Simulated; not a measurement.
# What NaVS3 in I4/mcm, a phase reached by a soft mode distorts into, part 3 of 3

Which phase does NaVS3 in I4/mcm, a phase reached by a soft mode fall into along its unstable mode, and how much energy does it gain?

DFT PBEsol, scalar-relativistic, plane waves, PAW; PAW set soft_1.

So far. Step 4 (The mode frozen in, largest atomic shift 0.22 Å): The run ends at a pressure of 1.23 GPa, with forces up to 0.44 eV/Å. Step 5 (Energy along the mode, all amplitudes (two of the runs …): The lowest of the steps tried is at 0.22 Å, 11.0 meV/atom below the parent; the bottom of the well need not coincide with a step.

The structure was built from a prototype and need not be the compound's stable phase.

### 7. The new phase in its own primitive cell (continued)

Relaxation path:

```csv
step,energy less that of the first step (eV),largest force component (eV/Å),pressure (GPa),volume (Å³)
1,0.0000,0.0213,-0.01,105.12
2,0.0000,0.0060,0.00,105.13
3,-0.0001,0.0019,0.02,105.09
4,-0.0001,0.0008,0.00,105.17
5*,-0.0001,0.0008,0.00,105.17
```

Relaxation steps marked * repeat the geometry before them on a plane-wave basis chosen anew for their cell, so energy and pressure can jump there.

Forces are held to the 8 operations that the run works with; a distortion that breaks them can't arise in this run.

```csv
"conventional cell, symmetrised",before,after,change
a (Å),4.329,4.332,+0.1 %
b (Å),4.329,4.332,+0.1 %
c (Å),5.609,5.603,-0.1 %
volume (Å³/atom),21.02,21.03,+0.0 %
```

The atoms that moved most (Å, as changes of fractional coordinates times the final cell):

```csv
atom,dx,dy,dz,length
Na1,0.000,0.000,0.011,0.011
```

The relaxed structure:

```xyz
5
Lattice="4.3323 0.0000 0.0000 0.0000 4.3323 0.0000 0.0000 0.0000 5.6034" Properties=species:S:1:pos:R:3 pbc="T T T"
Na    0.0000    0.0000    3.1354
V     2.1662    2.1662    0.4141
S     2.1662    2.1662    2.4849
S     2.1662    0.0000    5.2997
S     0.0000    2.1662    5.2997
```

This step gave:

- pressure: -0.004737 GPa
- volume per atom: 21.03 Å³

The largest force component left is 0.78 meV/Å and the pressure is -0.005 GPa, within the tolerances set. The cell now holds 21.03 Å³/atom.

### 8. Modes of the new phase

A relaxed structure may still be a saddle point, so its zone-centre modes are computed. No field response is asked, since the mesh shows no gap.

input.yaml

```yaml
crystal:
  lattice:
    - [4.332306063, 0.0, 0.0]
    - [0.0, 4.332306063, 0.0]
    - [0.0, 0.0, 5.603351591]
  atoms:
    - { symbol: Na, position: [0.0, 0.0, 0.5595514499] }
    - { symbol: V, position: [0.5, 0.5, 0.0738971377] }
    - { symbol: S, position: [0.5, 0.5, 0.4434739098] }
    - { symbol: S, position: [0.5, 0.0, 0.9458118255] }
    - { symbol: S, position: [0.0, 0.5, 0.9458118255] }
kpoints:
  mp_grid: { grid: [8, 8, 6] }
hamiltonian:
  xc: pbesol
  pseudopotentials: { kind: paw, paw: { folder: soft_1 }, xc_functional: pbe }
scf:
  occupations: { method: methfessel_paxton, width: 0.2 }
output:
  eigenvalues: true
phonons:
  method: dfpt
```

The run is started by

```sh
$ dft run input.yaml --threads 8 --pin off --max-ram 16384MiB --backend cpu --events-out ev --progress --plain --runs-dir out
```

Numbers of over 12 decimals in the logs are rounded to 6 here.

What it wrote:

```text
zone centre: on kpoints.mp_grid the ground state, and the responses unless they are solved on pairs of k-points, stand on 100 of the mesh's 384 k-points, reduced under 4 symmetry operations, with k and −k counted as one. Each operation leaves every solved displacement unchanged or reverses it
[...]
Crystal: 5 atoms, lattice volume = 105.169 Å³
Basis set: ecut = 420 eV, 2059 PW (Γ), exchange–correlation on 60×60×80 points (8 copies of the dense FFT grid, shifted against one another)
Bands: 25, of which v1, the nominal top of the filled ones, is band 20 counted from 1 (19 counted from 0)
Symmetry: 8 space group operations
k-points: 100 of 384 (irreducible under 4 space group operations, time reversal used)
[...]
SCF iter   1: F=—  HF=-7021.470764 eV  |F-HF|=—  |Δ(HF+E_count)|=         —  Δρ=1.13e-1  dr2=2.33e1  ethr=3.10e-3  ⟨swp⟩=6.2  Hψ=11664  notcnv=0
[...]
SCF iter  15: F=-7019.453354 eV  HF=-7019.453354 eV  |F-HF|=9.09e-13  |Δ(HF+E_count)|=  7.28e-12  S|Δr|=    0.00e0  Δρ=6.60e-8  dr2=4.83e-12  ethr=1.00e-12  ⟨swp⟩=6.7  Hψ=11950  notcnv=0
SCF 1 converged in 15 iterations: F = -7019.453354 eV  dr2 = 4.83e-12
[...]
SCF converged after 15 iterations
[...]
Free energy (F): -7019.453354 eV
[...]
Internal energy: -7019.463300 eV  (E = F + TS)
E sigma→0 (E₀):  -7019.455841 eV
Entropy (-TS):   0.009946 eV (1.989 meV/atom)
Fermi energy:    5.979946 eV
[...]
--- Band table (eV; the first three rows and the last of 100) ---
  k-point 0: bands = [... 16 lower, 3.2524, 3.6964, 5.1321, 5.3795, 5.3795, 7.5884, 7.5884, 7.7927, ... 1 higher]
  k-point 1: bands = [... 16 lower, 3.2666, 3.6650, 5.1337, 5.3830, 5.3830, 7.5528, 7.5528, 7.7894, ... 1 higher]
  k-point 2: bands = [... 16 lower, 3.2948, 3.6038, 5.1369, 5.3897, 5.3897, 7.4840, 7.4840, 7.9383, ... 1 higher]
  k-point 99: bands = [... 16 lower, 2.4541, 4.9464, 4.9464, 6.0572, 6.0572, 6.4192, 6.9664, 7.2803, ... 1 higher]
[...]
k mesh reduced under 4 symmetry operations, with k and −k counted as one. Each operation leaves every solved displacement unchanged or reverses it
  ASR residual: 1.403e-4 → 0.000e0 eV/Å²; symmetrization residual: 4.983e-6 eV/Å²
  ASR residual per site (eV/Å²): 1.40e-4 1.65e-5 1.41e-5 1.26e-5 1.26e-5
  Γ frequencies (cm⁻¹): -119.96 -119.96 0.00 0.00 0.00 86.48 87.71 87.71 122.19 145.43 145.43 216.85 374.15 374.15 521.86
[...]
```

The job ended after 30 s (8 threads of Arm Neoverse V2, shared host; peak memory 1.2 GiB; 3.7 min of CPU time).

This step gave:

```yaml
sum_rule_residual_before_enforcement: 1.40e-4 eV/Å²
point_group: 4mm
highest_optical_mode_at_the_zone_centre_no_lo_to_term: 521.9 cm⁻¹
lowest_optical_zone_centre_mode: -120.0 cm⁻¹
```

Patterns of degenerate modes are one choice out of their space. The modes at Γ (shares of kinetic energy by element, %) (negative means imaginary):

```csv
mode,frequency (cm⁻¹),symmetry,Na %,V %,S %
1,-120.0,E,1,27,72
2,-120.0,E,1,27,72
3,0.0,acoustic,14,30,57
4,0.0,acoustic,14,30,57
5,0.0,acoustic,14,30,57
6,86.5,A1,86,4,9
7,87.7,E,78,9,12
8,87.7,E,78,9,12
9,122.2,B1,0,0,100
10,145.4,E,8,15,77
11,145.4,E,8,15,77
12,216.8,A1,0,25,75
13,374.1,E,0,19,81
14,374.1,E,0,19,81
15,521.9,A1,0,40,59
```

Before it was imposed, the acoustic sum rule was missed by 1.4e-4 eV/Å². Small misses are needed for a sound result but don't prove that mesh and cutoff are converged. The lowest optical mode is imaginary, 120.0i cm⁻¹, so the energy falls along it.

### 9. The phases reached

The phases reached along the modes that were followed are set side by side.

Energies are those of the first relaxation, on the mesh of the frozen mode; space group, volume and gap are those of the last relaxation. Phases, by row:

```csv
mode frozen in,space group,energy from parent (meV/atom),volume (Å³/atom),gap on mesh (eV),lowest zone-centre optical mode (cm⁻¹),largest shift (Å)
parent,I4/mcm,0,19.15,0,–,–
"q = (0, 0, 0), 95i cm⁻¹",P4mm,-55.95,21.03,0,-120,0.453
```

### 10. Outcome

| Property | Result |
| --- | --- |
| unstable mode of the parent | q = (0, 0, 0), 95i cm⁻¹ |
| depth at the lowest point sampled | 11.0 meV/atom |
| largest atomic shift at that point | 0.22 Å |
| space group reached (within 0.01 Å) | P4mm |
| energy gained over the parent (first relaxation, on the mesh of the frozen mode) | 55.9 meV/atom |
| volume per atom, phase reached | 21.0 Å³ |
| lowest optical zone-centre mode, phase reached | -120 cm⁻¹ |
| highest optical mode at the zone centre (no LO-TO term), phase reached | 522 cm⁻¹ |

Along this mode the structure falls into P4mm, 55.9 meV/atom below the parent. At the parent's cell the well is 11.02 meV/atom deep on the steps tried, with its lowest point at a shift of 0.22 Å. Relaxing atoms and cell changes the gain by +44.93 meV/atom against the lowest step (energies at zero smearing). Most of the total comes from this relaxation. The new phase still has an imaginary mode at the zone centre of its cell, so it is a saddle point on the way to a lower structure. Each path keeps the symmetry of its pattern, so a lower phase may lie along a pattern not tried. With no gap, or one that is small against the smearing, the frequencies hang on the k mesh and the smearing, most of all near Kohn anomalies. The phonon runs are without spin polarisation, although V often carries a moment. The PAW files were made for PBE and serve the other functionals too. The starting cell was built on a prototype and not taken from a measurement, so the phase need not exist.

[Logs are printed without paths, hosts, clocks, repeated set-up lines and the standing remarks that a program may print on its own settings, such as how far it seeks lower states.]

[Hosts, paths, dates, database ids (printed as entryN), source tags and the programs' standing remarks are cut or masked in the printed files.]
